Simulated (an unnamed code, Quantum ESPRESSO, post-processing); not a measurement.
# 1T-SbSeI, 1 layer in an electric field, part 2 of 2

Aim: how 1T-SbSeI, 1 layer screens a field along its normal, and what the field does to its bands.

Quantum ESPRESSO 7.5; plane-wave DFT, PBEsol, GBRV ultrasoft pseudopotentials; geometry and cross-check by the unnamed code with PAW datasets.

So far. Step 13 (Band structure: field -0.2 V/Å): Along this path the valence top lies between K and Γ and the conduction bottom at Γ. Step 14 (Valence density): The density integrates to 28.000 electrons, as the 28 of the input ask.

## 17. Polarisability from the dipole between 0 and 0.1 V/A (continued)

Change of the potential energy, second field less first against z:

```csv
z (Å),"change of the potential energy, second field less first (eV)"
0.0,-0.350
0.5,-0.657
1.0,-0.607
1.5,-0.557
2.0,-0.507
2.5,-0.457
3.0,-0.407
3.5,-0.357
4.0,-0.307
4.5,-0.257
5.0,-0.208
5.5,-0.158
6.0,-0.111
6.5,-0.0680
7.0,-0.0350
7.5,-0.0169
8.0,-0.00935
8.5,-0.00643
9.0,-0.00499
9.5,-0.00331
10.0,-5.7e-4
10.5,0.00112
11.0,5.7e-4
11.5,0.00133
12.0,0.00639
12.5,0.0183
13.0,0.0426
13.5,0.0802
14.0,0.125
14.5,0.173
15.0,0.223
15.5,0.273
16.0,0.323
16.5,0.373
17.0,0.423
17.5,0.473
18.0,0.523
18.5,0.573
19.0,0.623
19.5,0.493
```

## 18. Dipole against field

The dipole along the normal, dipole moment by applied field:

```csv
applied field (V/Å),"dipole along the normal, dipole moment (e·Å)"
-0.200,-0.0971
0.000,-0.00194
0.100,0.0456
0.200,0.0931
```

## 19. Cross-check with the unnamed code: field 0.1 V/Å

A second code with its own PAW datasets, on the same atoms.

Level of this step: plane-wave DFT, PBE, unnamed-code PAW (unnamed code).

File input.yaml:

```yaml
crystal:
  lattice:
    - [4.1710979915, 0.0, 0.0]
    - [-2.0855489957, 3.6122768223, 0.0]
    - [0.0, 0.0, 19.999515353]
  atoms:
    - { symbol: I, position: [0.6666666667, 0.3333333333, 0.4089640726] }
    - { symbol: Sb, position: [0.0, 0.0, 0.5144089743] }
    - { symbol: Se, position: [0.3333333333, 0.6666666667, 0.5878772869] }
kpoints:
  mp_grid: { grid: [6, 6, 1] }
hamiltonian:
  xc: pbe
scf:
  occupations: { method: fermi_dirac, width: 0.054 }
  convergence: { dr2_threshold: 1.0e-09 }
efield:
  axis: 3
  dipole_correction: true
  ramp_position: 0.97
  ramp_width: 0.04
  amplitude: 0.1
output:
  write_potential: true
  write_density: true
  volumetric_format: npy
```

The run is started by

```sh
$ dft run input.yaml --threads 4 --pin off --max-ram 8192MiB --backend cpu --events-out ev --progress --plain --runs-dir out
```

Elapsed: 2.1 s, on 4 threads of Arm Neoverse V2, shared host; peak memory 0.55 GiB.

Read from the output:

```
free energy             : -19467.3893 eV
Fermi energy            : -0.8910 eV
gap by band count       : 1.313 eV
dipole along the normal : 0.04529 e·Å
```

At 0.1 V/Å the unnamed code's dipole is 0.0453 e Å against 0.0456 from pw.x, under another functional.

## 20. Cross-check with the unnamed code: field -0.1 V/Å

input.yaml is the input of step 19 with these lines changed:

```diff
@@ -21,3 +21,3 @@
   ramp_width: 0.04
-  amplitude: 0.1
+  amplitude: -0.1
 output:
```

Elapsed: 2.1 s, on 4 threads; peak memory 0.56 GiB.

Numbers from this step:

```
free energy             : -19467.3898 eV
Fermi energy            : -0.9066 eV
gap by band count       : 1.328 eV
dipole along the normal : -0.04988 e·Å
```

## 21. Dipole against field, the unnamed code

The dipole along the normal, dipole moment by applied field:

```csv
applied field (V/Å),"dipole along the normal, dipole moment (e·Å)"
-0.1000,-0.0499
0.0000,-0.00238
0.1000,0.0453
```

## 22. SCF with pw.x, with conv_thr = 0.0001

How much does a setting matter? One run is repeated with a change.

Level of this step: plane-wave DFT, PBEsol, GBRV ultrasoft pseudopotentials (Quantum ESPRESSO 7.5).

File f1.w0.in:

```
&control
  prefix = 'f1.w0'
  outdir = './out'
  pseudo_dir = './pseudo'
  calculation = 'scf'
  tprnfor = .true.
  tefield = .true.
  dipfield = .true.
/
&system
  ibrav = 0
  nat = 3
  ntyp = 3
  ecutwfc = 40
  ecutrho = 200
  occupations = 'smearing'
  smearing = 'fd'
  degauss = 0.004
  edir = 3
  emaxpos = 0.97
  eopreg = 0.04
  eamp = 0.00194469
/
&electrons
  conv_thr = 0.0001
  mixing_beta = 0.4
  electron_maxstep = 120
  mixing_mode = 'plain'
/
ATOMIC_SPECIES
  I   126.9045  i_pbesol_v1.uspp.F.UPF
  Sb  121.7600  sb_pbesol_v1.4.uspp.F.UPF
  Se  78.9710  se_pbesol_v1.uspp.F.UPF
CELL_PARAMETERS angstrom
  4.17109799147019 0.00000000000000 0.00000000000000
  -2.08554899573510 3.61227682228743 0.00000000000000
  0.00000000000000 0.00000000000000 19.99951535300000
ATOMIC_POSITIONS crystal
  I   0.666666666667 0.333333333333 0.408964072626
  Sb  0.000000000000 0.000000000000 0.514408974314
  Se  0.333333333333 0.666666666667 0.587877286860
K_POINTS automatic
  6 6 1 0 0 0
```

The run is started by

```sh
$ OMP_NUM_THREADS=1 mpirun -n 4 pw.x -nk 2 -in f1.w0.in > f1.w0.out
```

The changed values were drawn from a wide range, not chosen for quality; the comparison shows what they did here together.

Beside the run it was changed from:

```csv
quantity,this run,unchanged run,difference
dipole along the normal (e·Å),0.04976,0.04555,0.0042
free energy (eV),-3987.690,-3987.690,1.2e-4
SCF iterations,7,9,
```

The free energy moves by +0.04 meV an atom.

This run starts from superposed atoms, the unchanged one from a saved density, so their iteration counts don't compare.

The physical values in this table move by up to 9.2 %.

## 23. The arithmetic

α = Δp/E = (0.04555 − (-0.00194)) e Å / 0.1 V/Å = 0.4749 e Å²/V; times e/(4πε₀) = 14.40 V Å this is 6.838 Å³. With A = 15.067 Å², 4πα/A = 5.703 Å.

## 24. Outcome

```json
{"polarisability along the normal, a cell": "6.84 Å³", "sheet polarisability 4πα/A": "5.70 Å", "dipole without a field": "-0.0019 e·Å", "Kohn-Sham ionisation potential, upper face": "5.74 eV", "gap along the path at 0 V/Å": "1.22 eV", "gap along the path at 0.2 V/Å": "1.21 eV", "gap along the path at -0.2 V/Å": "1.24 eV"}
```

What this shows: The sheet answers a field with a polarisability of 6.84 Å³ a cell, or 4πα/A = 5.70 Å (PBEsol, GBRV ultrasoft). In pw.x the dipole follows the field linearly over the range tried. A perfect conductor 5.70 Å thick would screen alike; the outer atoms lie 3.58 Å apart. At 0.1 V/Å the sheet takes 0.570 eV off the potential drop. At 0.2 V/Å the gap along the path goes from 1.22 to 1.21 eV. Quantum ESPRESSO and the unnamed code give 6.839 and 6.852 Å³ for the polarisability (pw.x from 0 and 0.1 V/Å, the unnamed code from ±0.1 V/Å, under PBE), which agree. The ions stay at their zero-field places, so this is the electrons' response alone. Semilocal gaps are too small, and in strong fields empty levels can belong to the vacuum. Spin-orbit coupling is left out; depending on the atoms that carry the levels of interest, it can split and shift them by tens to hundreds of meV.

[Logs are printed without paths, hosts, clocks, repeated set-up lines and the standing remarks that a program may print on its own settings, such as how far it seeks lower states.]

[Hosts, paths, dates, database ids (printed as entryN), source tags and the programs' standing remarks are cut or masked in the printed files.]

[Maps of the electrostatic potential energy from the unnamed code leave out the sawtooth potential of an applied field or a dipole correction, so their vacuum need not be flat; planar profiles and work functions include it.]
